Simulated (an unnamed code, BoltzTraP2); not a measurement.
# LaAuSe2 (invented, alpha-NaFeO2 type): band edges, effective masses and transport

Aim: where do the bands of LaAuSe2 (invented, alpha-NaFeO2 type) have their extrema, how heavy are electrons and holes, and what Seebeck coefficient follows?

Main program and level: unnamed code; DFT PBEsol, scalar-relativistic, plane waves, PAW.

### Step 1. Starting point

The structure is trigonal, space group R-3m (No. 166). The conventional cell has a = 4.377 Å, b = 4.377 Å, c = 21.443 Å, α = 90.00°, β = 90.00°, γ = 120.00°. Nearest to Au lie 6 Se at 3.09 Å. La has 6 Se at 3.09 Å nearest. Nearest to Se lie 3 La at 3.09 Å and 3 Au at 3.09 Å. Farther neighbours and most contacts between anions are not listed.

### Step 2. A first look on a coarse mesh

A coarse mesh with broad smearing shows cheaply whether there is a gap and how far the cell is from rest. The later settings follow from it.

input.yaml reads:

```yaml
crystal:
  lattice:
    - [2.188495, 1.263528, 7.147596]
    - [-2.188495, 1.263528, 7.147596]
    - [0.0, -2.527057, 7.147596]
  atoms:
    - { symbol: Au, position: [1.0, 0.0, 0.0] }
    - { symbol: La, position: [0.5, 0.5, 0.5] }
    - { symbol: Se, position: [0.25, 0.25, 0.25] }
    - { symbol: Se, position: [0.75, 0.75, 0.75] }
kpoints:
  mp_grid: { grid: [6, 6, 6] }
hamiltonian:
  xc: pbesol
scf:
  occupations: { method: gaussian, width: 0.1 }
output:
  forces: true
  stress: true
  eigenvalues: true
```

Run with:

```sh
> dft run input.yaml --threads 2 --pin off --max-ram 5120MiB --backend cpu --events-out ev --progress --plain --runs-dir out
```

Numbers of over 12 decimals in the logs are rounded to 6 here.

What it wrote:

```text
basis.fft_grid_basis auto: the FFT boxes are laid along the combinations [[1, 0, -1], [0, 1, -1], [0, 0, 1]] of the cell's own vectors, 4.377, 4.377 and 7.581 Å long. The dense box has 30×30×54 points. Along the cell's own vectors, as sized, it would have 54×54×54, 3.24 times as many. Of the 12 symmetry operations that the crystal satisfies within crystal.symmetry.tolerance (time reversal apart; of a slab, those that [...]
Engine: dft, aarch64-unknown-linux-gnu
Pseudopotentials: kind: paw
Pseudopotential: Au, paw, valence charge 19, recommended cutoff 420 eV (normal), Au.paw
Pseudopotential: La, paw, valence charge 11, recommended cutoff 420 eV (normal), La.paw
Pseudopotential: Se, paw, valence charge 16, recommended cutoff 420 eV (normal), Se.paw
Functional definition: PBEsol
  exchange = pbesol_x
  correlation = pbesol_c
Crystal: 4 atoms, lattice volume = 118.588 Å³
Basis set: ecut = 420 eV, 2309 PW (Γ), FFT grids on a1−a3, a2−a3, a3, exchange–correlation on 60×60×108 points (8 copies of the dense FFT grid, shifted against one another)
Bands: 38, of which v1, the nominal top of the filled ones, is band 31 counted from 1 (30 counted from 0)
Symmetry: 12 space group operations
Space group: R-3m (ITA 166), of the structure as read, at distance tolerance 4.9e-5 Å
k-points: 32 of 216
Non-local potential: Au, projectors of the file, l = 0: 3, l = 1: 2, l = 2: 2, l = 3: 1
Non-local potential: La, projectors of the file, l = 0: 3, l = 1: 2, l = 2: 2, l = 3: 3
Non-local potential: Se, projectors of the file, l = 0: 2, l = 1: 2, l = 2: 3, l = 3: 1
PAW form: soft (Blöchl's): semilocal exchange-correlation on the pseudo side does not see the compensation charge
PAW frozen core: Au, regenerated for the run's functional, and the local potential with it (the file was generated under x = pbe(κ = 0.804, μ = 0.219515), c = pbe(β = 0.066725))
PAW frozen core: La, regenerated for the run's functional, and the local potential with it (the file was generated under x = pbe(κ = 0.804, μ = 0.219515), c = pbe(β = 0.066725))
PAW frozen core: Se, regenerated for the run's functional, and the local potential with it (the file was generated under x = pbe(κ = 0.804, μ = 0.219515), c = pbe(β = 0.066725))
PAW one-centre angular grid: Au, 590 points (default); XC on 64 Gauss nodes
PAW one-centre angular grid: La, 590 points (default); XC on 64 Gauss nodes
PAW one-centre angular grid: Se, 590 points (default); XC on 64 Gauss nodes
Initial density: superposition of atomic densities (neutral atoms: chi_scale 0, normalization atom), corrected by the library's trained network
Initial wavefunctions: pseudopotential atomic-orbital guess
Functional: x = pbesol(κ = 0.804, μ = 0.123457), c = pbesol(β = 0.046)
SCF iter   1: F=—  HF=-30020.044044 eV  |F-HF|=—  |Δ(HF+E_count)|=         —  Δρ=2.80e-3  dr2=2.35e-2  ethr=1.77e-3  ⟨swp⟩=4.3  Hψ=3797  notcnv=0
preconditioner: auto → Resta (q_TF=auto, 2.449 Å⁻¹)  ε∞=6.7  [insulator: Δε(μ)=0.440 eV  Ē_g=8.062 eV  σ=0.100 eV  W_gap=1.00  n_scr=28 (ndim 8)  ℏωp=19.3 eV  f_vac=0.024  D(μ)=0.00/eV (n_scr^D=0)  ε∞_Penn≈6.7]
SCF iter   2: F=—  HF=-30020.040859 eV  |F-HF|=—  |Δ(HF+E_count)|=   3.18e-3  Δρ=1.56e-3  dr2=5.33e-3  ethr=3.79e-5  ⟨swp⟩=2.2  Hψ=2002  notcnv=0
SCF iter   3: F=—  HF=-30020.039687 eV  |F-HF|=—  |Δ(HF+E_count)|=   1.17e-3  Δρ=3.62e-4  dr2=2.52e-4  ethr=8.60e-6  ⟨swp⟩=2.0  Hψ=1515  notcnv=0
automatic band count: iteration 3 solves 37 bands in place of 38: the levels show a gap, and the empty bands left out lie too high to hold charge; the band table lists the bands solved (type scf.n_extra_bands for more)
SCF iter   4: F=—  HF=-30020.039658 eV  |F-HF|=—  |Δ(HF+E_count)|=   2.99e-5  Δρ=1.48e-4  dr2=2.92e-5  ethr=4.07e-7  ⟨swp⟩=2.0  Hψ=2059  notcnv=0
SCF iter   5: F=—  HF=-30020.039657 eV  |F-HF|=—  |Δ(HF+E_count)|=   8.73e-7  Δρ=6.00e-5  dr2=5.85e-6  ethr=4.71e-8  ⟨swp⟩=2.0  Hψ=2014  notcnv=0
SCF iter   6: F=—  HF=-30020.039659 eV  |F-HF|=—  |Δ(HF+E_count)|=   2.84e-6  Δρ=1.99e-5  dr2=6.32e-7  ethr=9.43e-9  ⟨swp⟩=2.0  Hψ=1621  notcnv=0
SCF iter   7: F=—  HF=-30020.039660 eV  |F-HF|=—  |Δ(HF+E_count)|=   3.84e-7  Δρ=8.25e-6  dr2=1.14e-7  ethr=1.61e-10  ⟨swp⟩=8.5  Hψ=5506  notcnv=0
SCF iter   8: F=-30020.039660 eV  HF=-30020.039660 eV  |F-HF|=6.17e-9  |Δ(HF+E_count)|=   4.20e-8  Δρ=2.49e-6  dr2=8.03e-9  ethr=1.61e-10  ⟨swp⟩=4.0  Hψ=4261  notcnv=0
SCF 1 converged in 8 iterations: F = -30020.039660 eV  dr2 = 8.03e-9
  greatest PAW one-centre occupation: 1.001 electrons in one spin orbital (limit 2), on the Au atom at site 0 (counted from 0), in its partial waves of l = 0
SCF converged after 8 iterations
Free energy (F): -30020.039660 eV
Harris-Foulkes:  -30020.039660 eV  (|F-HF|=6.17e-9)
Internal energy: -30020.039657 eV  (E = F + TS)
E sigma→0 (E₀):  -30020.039658 eV
Entropy (-TS):   -0.000003 eV (-0.001 meV/atom)
Fermi energy:    8.616416 eV
--- Per-component energies (eV) ---
  E_band       = -1203.101531
  E_kinetic    = 1027.384922
  E_local      = -8249.212188  (includes V_loc(G=0)·N_el)
  E_nonlocal   = -1005.430143
  E_hartree    = 3816.703524
  E_xc         = -565.909140
  E_vxc        = -610.438155  (∫ρ·V_xc dr)
  E_paw        = -18634.039028  (= ΣΔE_a)
  E_vpaw       = 1.188441  (= ΣTr[D̂ρ^β])
  E_aug_tail   = 0.000247  (compensation charges beyond the density's cutoff)
  E_ewald      = -6412.033741
  E_core_change = 2.495889  (= ΣΔE_core)
  E_smearing   = -0.000003  (= −TS)
  E_closure    = -0.000000  (closes the sum)
  Σ components = -30020.039660   (vs F -30020.039660, Δ=0.00e0)
--- Forces (eV/Å), atoms counted from 1 ---
  atom   1  Au    -0.00000000     0.00000000     0.00000000
  atom   2  La    -0.00000000     0.00000000     0.00000000
  atom   3  Se     0.00000000    -0.00000000     0.03031403
  atom   4  Se    -0.00000000     0.00000000    -0.03031403
  max |Σ_I F_I| component: 3.47e-18 eV/Å
--- Stress (GPa, compression-positive) ---
       -5.544961       0.000000      -0.000000
        0.000000      -5.544961       0.000000
       -0.000000       0.000000     -10.715499
  P = ⅓ Tr σ = -7.2685 GPa (-72.685 kbar)
--- Band table (eV; the first three rows and the last of 32) ---
  k-point 0: bands = [... 27 lower, 7.4123, 7.5024, 7.5507, 7.5507, 8.8422, 10.5321, 10.7373, 10.7373, ... 2 higher]
  k-point 1: bands = [... 27 lower, 7.0676, 7.1522, 7.8163, 8.1781, 9.6046, 10.3704, 10.6731, 10.6989, ... 2 higher]
  k-point 2: bands = [... 27 lower, 6.7926, 7.0468, 7.8843, 8.1496, 9.9758, 10.2038, 10.6245, 10.6714, ... 2 higher]
  k-point 31: bands = [... 27 lower, 6.5379, 6.5379, 8.3762, 8.3762, 10.3875, 10.5676, 10.7525, 10.7525, ... 2 higher]
```

Run time: 3.8 s. Hardware: 2 threads of Arm Neoverse V2, shared host; peak memory 0.46 GiB.

The column dr2 measures how far the density is from self-consistency, as an energy; F and HF (Harris–Foulkes) agree once it is small.

Numbers from this step:

| Quantity | Value |
| --- | --- |
| free energy | -30020.0397 eV |
| pressure | -7.268 GPa |
| energy per atom | -7505.0099 eV |
| volume per atom | 29.65 Å³ |
| VBM k | -0.5, -0.5, -0.5 |
| CBM k | 0, 0, 0 |
| gap on the ground-state mesh | 0.4659 eV |
| direct gap on the ground-state mesh | 1.292 eV |

The cell starts stretched (-7.3 GPa), and the mesh shows a gap of 0.47 eV.

### Step 3. Relaxing the structure

Band edges move by tens of meV for each per cent of volume, so cell and ions are relaxed before anything is read from the bands.

input.yaml, the sections that differ from step 2:

```yaml
kpoints:
  mp_grid: { grid: [9, 9, 9] }
scf:
  occupations: { method: gaussian, width: 0.02 }
relax:
  adjacent_minimum: "off"
  f_tol: 0.005
  max_steps: 80
  cell: { stress_tol: 0.05 }
# crystal, hamiltonian, output: as in step 2
```

What it wrote:

```text
[...]
Crystal: 4 atoms, lattice volume = 118.588 Å³
Basis set: ecut = 420 eV, 2309 PW (Γ), FFT grids on a1−a3, a2−a3, a3, exchange–correlation on 60×60×108 points (8 copies of the dense FFT grid, shifted against one another)
Bands: 38, of which v1, the nominal top of the filled ones, is band 31 counted from 1 (30 counted from 0)
Symmetry: 12 space group operations
[...]
k-points: 85 of 729
[...]
SCF iter   1: F=—  HF=-30020.046329 eV  |F-HF|=—  |Δ(HF+E_count)|=         —  Δρ=2.83e-3  dr2=2.44e-2  ethr=1.77e-3  ⟨swp⟩=4.9  Hψ=10369  notcnv=0
[...]
SCF iter   8: F=-30020.041783 eV  HF=-30020.041783 eV  |F-HF|=6.46e-9  |Δ(HF+E_count)|=   4.68e-8  Δρ=2.53e-6  dr2=8.29e-9  ethr=1.61e-10  ⟨swp⟩=4.0  Hψ=11418  notcnv=0
SCF 1 converged in 8 iterations: F = -30020.041783 eV  dr2 = 8.29e-9
[...]
relax step   1: F+E_penalty+E_count = -30020.04178324 eV  Δ(F+E_penalty+E_count) = +0.000e0 eV  max|allowed force component| = 3.434e-2 eV/Å  Δτ_max = 0.0000 Å  P = -7.272 GPa  Ω = 118.588 Å³  (8 SCF iters, dr2 threshold 1.00e-7 eV, accepted)
Crystal: 4 atoms, lattice volume = 108.168 Å³
Basis set: ecut = 420 eV, 2081 PW (Γ), FFT grids on a1−a3, a2−a3, a3, exchange–correlation on 60×60×108 points (8 copies of the dense FFT grid, shifted against one another)
[...]
iter 1 solved again at ethr=1.19e-3 eV; its pass at ethr=3.10e-3 eV (dr2=7.40e-1 eV) is discarded
[...]
SCF iter   8: F=-30020.488165 eV  HF=-30020.488165 eV  |F-HF|=9.29e-9  |Δ(HF+E_count)|=   6.64e-7  Δρ=6.40e-6  dr2=4.85e-8  ethr=6.45e-10  ⟨swp⟩=9.8  Hψ=16024  notcnv=0
SCF 2 converged in 8 iterations: F = -30020.488165 eV  dr2 = 4.85e-8
relax step   2: F+E_penalty+E_count = -30020.48816473 eV  Δ(F+E_penalty+E_count) = -4.464e-1 eV  max|allowed force component| = 4.122e-1 eV/Å  Δτ_max = 0.0046 Å  P = -3.789 GPa  Ω = 108.168 Å³  energy of the carried Pulay correction = +7.832e-4 eV  (8 SCF iters, dr2 threshold 4.00e-7 eV, accepted)
Crystal: 4 atoms, lattice volume = 101.288 Å³
Basis set: ecut = 420 eV, 1977 PW (Γ), FFT grids on a1−a3, a2−a3, a3, exchange–correlation on 60×60×108 points (8 copies of the dense FFT grid, shifted against one another)
[...]
SCF iter   8: F=-30020.762999 eV  HF=-30020.762999 eV  |F-HF|=5.65e-9  |Δ(HF+E_count)|=   1.68e-7  Δρ=3.94e-6  dr2=1.79e-8  ethr=6.45e-10  ⟨swp⟩=5.2  Hψ=13417  notcnv=0
SCF 3 converged in 8 iterations: F = -30020.762999 eV  dr2 = 1.79e-8
relax step   3: F+E_penalty+E_count = -30020.76299939 eV  Δ(F+E_penalty+E_count) = -2.748e-1 eV  max|allowed force component| = 1.669e-1 eV/Å  Δτ_max = 0.0897 Å  P = -1.288 GPa  Ω = 101.288 Å³  energy of the carried Pulay correction = +1.341e-3 eV  (8 SCF iters, dr2 threshold 4.00e-7 eV, accepted)
[...]
relax step   4: F+E_penalty+E_count = -30020.89649501 eV  Δ(F+E_penalty+E_count) = -1.335e-1 eV  max|allowed force component| = 2.846e-2 eV/Å  Δτ_max = 0.0363 Å  P = +0.054 GPa  Ω = 97.970 Å³  energy of the carried Pulay correction = +1.623e-3 eV  (7 SCF iters, dr2 threshold 4.00e-7 eV, accepted)
[...]
relax step   5: F+E_penalty+E_count = -30020.95880441 eV  Δ(F+E_penalty+E_count) = -6.231e-2 eV  max|allowed force component| = 3.143e-2 eV/Å  Δτ_max = 0.0031 Å  P = +0.119 GPa  Ω = 96.370 Å³  energy of the carried Pulay correction = +1.762e-3 eV  (6 SCF iters, dr2 threshold 4.00e-7 eV, accepted)
[...]
relax step   6: F+E_penalty+E_count = -30020.96351176 eV  Δ(F+E_penalty+E_count) = -4.707e-3 eV  max|allowed force component| = 7.615e-3 eV/Å  Δτ_max = 0.0065 Å  P = +0.046 GPa  Ω = 95.905 Å³  energy of the carried Pulay correction = +1.803e-3 eV  (5 SCF iters, dr2 threshold 4.00e-7 eV, accepted)
[...]
relax step   7: F+E_penalty+E_count = -30020.96373535 eV  Δ(F+E_penalty+E_count) = -2.236e-4 eV  max|allowed force component| = 2.574e-4 eV/Å  Δτ_max = 0.0020 Å  P = -0.001 GPa  Ω = 95.827 Å³  energy of the carried Pulay correction = +1.810e-3 eV  (6 SCF iters, dr2 threshold 2.44e-8 eV, accepted)
Basis set: ecut = 420 eV, 1903 PW (Γ), FFT grids on a1−a3, a2−a3, a3, exchange–correlation on 60×60×90 points (8 copies of the dense FFT grid, shifted against one another)
[...]
SCF iter   6: F=-30020.962600 eV  HF=-30020.962600 eV  |F-HF|=7.28e-12  |Δ(HF+E_count)|=  9.46e-11  Δρ=8.13e-8  dr2=8.25e-12  ethr=1.00e-12  ⟨swp⟩=5.5  Hψ=11682  notcnv=0
SCF 8 converged in 6 iterations: F = -30020.962600 eV  dr2 = 8.25e-12
relax step   8: F+E_penalty+E_count = -30020.96260028 eV  Δ(F+E_penalty+E_count) = +1.135e-3 eV  max|allowed force component| = 1.047e-4 eV/Å  Δτ_max = 0.0000 Å  P = -0.003 GPa  Ω = 95.827 Å³  stress off target by 2.31e-2 GPa  SCF on the basis re-selected at this cell (its energy is not comparable with the rows above)  (6 SCF iters)
basis re-selected at this cell: Δ(F+E_penalty+E_count) = +1.135e-3 eV, ΔP = -0.002 GPa vs the last step (what re-selecting the basis moved, of the pressure what is left beyond the Pulay correction that the steps carried, after the strain that the cell walked since its last selection, with what the two solves' SCF thresholds leave and, on support functions, any second-order correction that the steps lacked; it is no measure of the basis error at this ecutwfc). The dense FFT grid was sized anew with the basis: this SCF ran on 30×30×45 points, the steps before it on 30×30×54, so part of this shift can come from that change (see relax.cell in the input reference). [rest of the remark cut]
SCF converged after 6 iterations
Free energy (F): -30020.962600 eV
[...]
Internal energy: -30020.962600 eV  (E = F + TS)
E sigma→0 (E₀):  -30020.962600 eV
Fermi energy:    12.355796 eV
[...]
--- Forces (eV/Å), atoms counted from 1 ---
  atom   1  Au     0.00000000     0.00000000     0.00000000
  atom   2  La    -0.00000000     0.00000000     0.00000000
  atom   3  Se     0.00000000    -0.00000000     0.00010466
  atom   4  Se    -0.00000000     0.00000000    -0.00010466
  max |Σ_I F_I| component: 2.31e-18 eV/Å
--- Stress (GPa, compression-positive) ---
        0.007546       0.000000       0.000000
        0.000000       0.007546       0.000000
       -0.000000       0.000000      -0.023130
  P = ⅓ Tr σ = -0.0027 GPa (-0.027 kbar)
--- Band table (eV; the first three rows and the last of 85) ---
  k-point 0: bands = [... 27 lower, 10.4349, 10.6304, 10.6304, 11.3841, 12.6830, 14.0801, 14.4510, 14.4510, ... 3 higher]
  k-point 1: bands = [... 27 lower, 10.1675, 10.6149, 10.8969, 11.6270, 13.2324, 13.8227, 14.2951, 14.3866, ... 3 higher]
  k-point 2: bands = [... 27 lower, 9.7779, 10.1338, 11.2649, 11.5535, 13.2689, 13.9214, 14.2537, 14.4947, ... 3 higher]
  k-point 84: bands = [... 27 lower, 9.7205, 9.8979, 11.4638, 11.6412, 13.4499, 13.7756, 14.0340, 14.3676, ... 3 higher]
--- Relaxed structure (7 steps of the walk, 7 accepted, 1 SCFs on fresh bases) ---
  F+E_penalty+E_count = -30020.96260028 eV   max|allowed force component| = 1.047e-4 eV/Å   (the final SCF, on the basis selected at the relaxed cell)
  cell:  # Å, volume = 95.8271 Å³
    - [2.217943, 1.280530, 5.623373]
    - [-2.217943, 1.280530, 5.623373]
    - [0, -2.561061, 5.623373]
  atoms:
    - { symbol: Au, position: [1.0, 5.551115123125783e-17, 0.0] }
    - { symbol: La, position: [0.500000, 0.500000, 0.5] }
    - { symbol: Se, position: [0.256629, 0.256629, 0.256629] }
    - { symbol: Se, position: [0.743371, 0.743371, 0.743371] }
```

Run time: 85 s. Hardware: 2 threads; peak memory 0.61 GiB; 2.8 min of CPU time.

Step by step:

```csv
step,energy less that of the first step (eV),largest force component (eV/Å),pressure (GPa),volume (Å³)
1,0.0000,0.0343,-7.27,118.59
2,-0.4464,0.4122,-3.79,108.17
3,-0.7212,0.1669,-1.29,101.29
4,-0.8547,0.0285,0.05,97.97
5,-0.9170,0.0314,0.12,96.37
6,-0.9217,0.0076,0.05,95.90
7,-0.9220,0.0003,0.00,95.83
8*,-0.9208,0.0001,0.00,95.83
```

Relaxation steps marked * repeat the geometry before them on a plane-wave basis chosen anew for their cell, so energy and pressure can jump there.

The run keeps the 12 symmetry operations that it works with, so distortions that break them were not tested.

| cell as run | before | after | change |
| --- | --- | --- | --- |
| a (Å) | 7.581 | 6.179 | -18.5 % |
| b (Å) | 7.581 | 6.179 | -18.5 % |
| c (Å) | 7.581 | 6.179 | -18.5 % |
| α (°) | 33.56 | 42.07 | +25.4 % |
| β (°) | 33.56 | 42.07 | +25.4 % |
| γ (°) | 33.56 | 42.07 | +25.4 % |
| volume (Å³/atom) | 29.65 | 23.96 | -19.2 % |

The atoms that moved most (Å, as changes of fractional coordinates times the final cell):

```csv
atom,dx,dy,dz,length
Se4,0.000,0.000,-0.112,0.112
Se3,0.000,0.000,0.112,0.112
```

This step gave:

* free energy: -30020.9626 eV
* pressure: -0.002679 GPa
* energy per atom: -7505.2407 eV
* volume per atom: 23.96 Å³
* VBM k: 0.2222, 0.4444, -0.3333
* gap on the ground-state mesh: 0.6558 eV
* direct gap on the ground-state mesh: 1.299 eV

The relaxation ends with a largest force component of 1.1e-4 eV/Å and a pressure of 0.00 GPa.

### Step 4. Relaxation

This relaxation starts from the cell in which the run before ended, with a plane-wave basis chosen for that cell.

input.yaml, the sections that differ from step 3:

```yaml
crystal:
  lattice:
    - [2.2179433938, 1.2805300844, 5.6233733412]
    - [-2.2179433938, 1.2805300844, 5.6233733412]
    - [0.0, -2.5610605621, 5.6233732516]
  atoms:
    - { symbol: Au, position: [1.0, 0.0, 0.0] }
    - { symbol: La, position: [0.5, 0.5, 0.5] }
    - { symbol: Se, position: [0.2566290483, 0.2566290483, 0.2566290483] }
    - { symbol: Se, position: [0.7433709517, 0.7433709517, 0.7433709517] }
output:
  forces: true
  stress: true
  eigenvalues: true
  write_density: true
  write_potential: true
  elf: true
  volumetric_format: npy
# kpoints, hamiltonian, scf, relax: as in step 3
```

What it wrote:

```text
[...]
Crystal: 4 atoms, lattice volume = 95.827 Å³
Basis set: ecut = 420 eV, 1903 PW (Γ), exchange–correlation on 90×90×90 points (8 copies of the dense FFT grid, shifted against one another)
Bands: 38, of which v1, the nominal top of the filled ones, is band 31 counted from 1 (30 counted from 0)
Symmetry: 12 space group operations
[...]
k-points: 85 of 729
[...]
cell:  # Å, volume = 95.8271 Å³
    - [2.217943, 1.280530, 5.623373]
    - [-2.217943, 1.280530, 5.623373]
    - [0.0, -2.561061, 5.623373]
  atoms:
    - { symbol: Au, position: [1.0, 0.0, 5.551115123125783e-17] }
    - { symbol: La, position: [0.5, 0.5, 0.5] }
    - { symbol: Se, position: [0.2566290483, 0.2566290483, 0.2566290483] }
    - { symbol: Se, position: [0.7433709517, 0.7433709517, 0.7433709517] }
[key lines of the parts left out:]
SCF converged after 5 iterations
Free energy (F): -30020.962600 eV
Fermi energy:    12.355796 eV
P = ⅓ Tr σ = -0.0027 GPa (-0.027 kbar)
```

Run time: 18 s. Hardware: 2 threads; peak memory 0.6 GiB.

Little changed from the start: no atom moved by 0.005 Å and no cell edge by 0.1 %.

(Continued in part 2 of 3.)

[Launcher and loader lines and one remark on files are left out of these logs.]

[Logs are printed without paths, hosts, clocks, repeated set-up lines and the standing remarks that a program may print on its own settings, such as how far it seeks lower states.]

[Hosts, paths, dates, database ids (printed as entryN), source tags and the programs' standing remarks are cut or masked in the printed files.]
